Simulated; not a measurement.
# KTaTe3 (built on the sites of a database entry of KTaO3), mode at q = (-0.5, -0.5, -0.5) of 32.5i cm⁻¹, pattern of space group no. 74: energy from the parent against largest atomic shift, fitted and tested on a withheld row

System: KTaTe3 (built on the sites of a database entry of KTaO3), mode at q = (-0.5, -0.5, -0.5) of 32.5i cm⁻¹, pattern of space group no. 74, 2 K, 2 Ta and 6 Te in the cell. Cell as run: a = 7.704, b = 7.704, c = 7.704 Å, angles 90.0, 60.0, 60.0°, 10 atoms. From the study “What KTaTe3 (built on the sites of a database entry of KTaO3) distorts into”.

Method: DFT PBEsol, scalar-relativistic, plane waves, PAW. Settings shared by all rows: cutoff 420 eV, 8×8×8 k-mesh, Methfessel-Paxton occupations, smearing width 0.2 eV. Each path keeps the symmetry of its pattern, so a lower phase may lie along a pattern not tried. Spin-orbit coupling is left out, which can matter for the heavy elements here. The starting cell was built on a prototype and not taken from a measurement, so the phase need not exist.

Computed values, one withheld:

| largest atomic shift (Å) | energy from the parent (meV/atom) |
| --- | --- |
| 0 | 0.00 |
| 0.04 | ? |
| 0.08 | -0.67 |
| 0.14 | -2.07 |
| 0.22 | -5.30 |
| 0.32 | -11.88 |
| 0.45 | -23.04 |
| 0.6 | -31.37 |

Q: Choose a law, fit it, and give the withheld energy from the parent (largest atomic shift = 0.04 Å).

**Law.** Measured from the parent, where it is zero, the energy is expanded in even powers of the amplitude, as for a mode whose two signs are alike. In symbols, E = c2 u² + c4 u⁴ + c6 u⁶, with energy from the parent in meV/atom.

**Fit.** Least squares on 6 rows gives c2 = -104.09, c4 = -171.227 and c6 = 606.486.

| largest atomic shift (Å) | computed | fit | computed − fit |
| --- | --- | --- | --- |
| 0.08 | -0.67 | -0.673 | 0.003 |
| 0.14 | -2.07 | -2.101 | 0.031 |
| 0.22 | -5.30 | -5.370 | 0.070 |
| 0.32 | -11.88 | -11.803 | -0.077 |
| 0.45 | -23.04 | -23.063 | 0.023 |
| 0.6 | -31.37 | -31.367 | -0.003 |

The quadratic term is negative, so the parent is unstable along this mode; the fit's minimum lies at u = 0.593 Å, 31.4 meV/atom down.

**Prediction.** At largest atomic shift = 0.04 Å the law predicts -0.167 meV/atom. The computed value is -0.17 meV/atom, within one unit of its last digit of the prediction. The row lies between zero, where the law vanishes, and the first fitted row, so this is an interpolation. The miss is of the size of the rounding of the printed values.

Wall times in the study that this comes from, which may hold more runs than are used here (PBEsol, KTaTe3, cutoff 420 eV), all on 8 threads of Arm Neoverse V1, shared host:

| run | atoms | k-mesh | q-mesh | runs | wall time |
| --- | --- | --- | --- | --- | --- |
| SCF | 5 | 4×4×4 | – | 1 | 1.2 s |
| cell relaxation | 5 | 4×4×4 | – | 1 | 6.2 s |
| cell relaxation | 5 | 8×8×8 | – | 2 | 4.7 to 8 s each |
| DFPT phonons | 5 | 8×8×8 | – | 1 | 70 s |
| DFPT phonons | 5 | 8×8×8 | 2×2×2 | 1 | 5.6 min |
| SCF | 10 | 8×8×8 | – | 25 | 5.7 to 98 s each |
| cell relaxation | 10 | 8×8×8 | – | 2 | 100 s to 2.8 min each |

[Hosts, paths, dates, database ids (printed as entryN), source tags and the programs' standing remarks are cut or masked in the printed files.]
